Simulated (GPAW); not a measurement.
# Si/Ta(100): dipole along the normal against field, fitted and tested on a withheld row

System: Si/Ta(100), 5 Ta and 1 Si in the cell. Cell as run: a = 3.310, b = 3.310, c = 23.063 Å, angles 90.0, 90.0, 90.0°, 6 atoms. From the study “Screening of a field by Si/Ta(100)”.

Method: GPAW, PAW setups; slab in vacuum, relaxation; induced dipole against applied field (GPAW 26.7.0). Settings shared by all rows: cutoff 400 eV. The in-plane lattice was kept as typed, which isn't the functional's own and leaves some strain; spin-orbit coupling and temperature are left out.

Computed values, one withheld:

```csv
field (V/Å),dipole along the normal (e·Å)
-0.2,-0.1968
-0.1,-0.1222
-0.05,?
0,-0.0477
0.05,-0.0103
0.1,0.0271
0.2,0.1018
0.3,0.1767
```

Fit the rows given and predict the dipole along the normal at field = -0.05 V/Å.

**Law.** In a weak field the induced dipole is proportional to the field, so the points should lie on a straight line whose intercept is the permanent dipole. In symbols, p = c0 + c1 F, with dipole along the normal in e·Å.

**Fit.** Least squares on 7 rows: the means are 0.05 for F and -0.0102 for the value; the sums about the means are Sxx = 0.175 and Sxy = 0.130715. So c1 = Sxy/Sxx = 0.746943 and c0 = -0.0102 − c1 × 0.05 = -0.047547.

```csv
field (V/Å),computed,fit,computed − fit
-0.2,-0.1968,-0.19694,0.00014
-0.1,-0.1222,-0.12224,0.00004
0,-0.0477,-0.04755,-0.00015
0.05,-0.0103,-0.01020,-0.00010
0.1,0.0271,0.02715,-0.00005
0.2,0.1018,0.10184,-0.00004
0.3,0.1767,0.17654,0.00016
```

The slope, 0.747 e Å²/V, is the response of the cell; times 14.40 eV Å it is a polarisability volume α of 10.8 Å³. Over the cell's area of 10.96 Å², 4πα/A = 12.3 Å, which in a slab model is d (1 − 1/ε).

**Prediction.** At field = -0.05 V/Å the law predicts -0.08489 e·Å. The computed value is -0.0849 e·Å, within one unit of its last digit of the prediction. The row lies between fitted rows, so this is an interpolation. The miss is of the size of the rounding of the printed values.

Measured cost of this study's runs, whether or not they are used above (GPAW, whole script, PBE, Ta5Si, 6 atoms, k-mesh 10×10, cutoff 400 eV): 8 runs, 6.5 to 8.9 min each, on 1 thread of Arm Neoverse V1, shared host.

[Logs are printed without paths, hosts, clocks, repeated set-up lines and the standing remarks that a program may print on its own settings, such as how far it seeks lower states.]

[Hosts, paths, dates, database ids (printed as entryN), source tags and the programs' standing remarks are cut or masked in the printed files.]
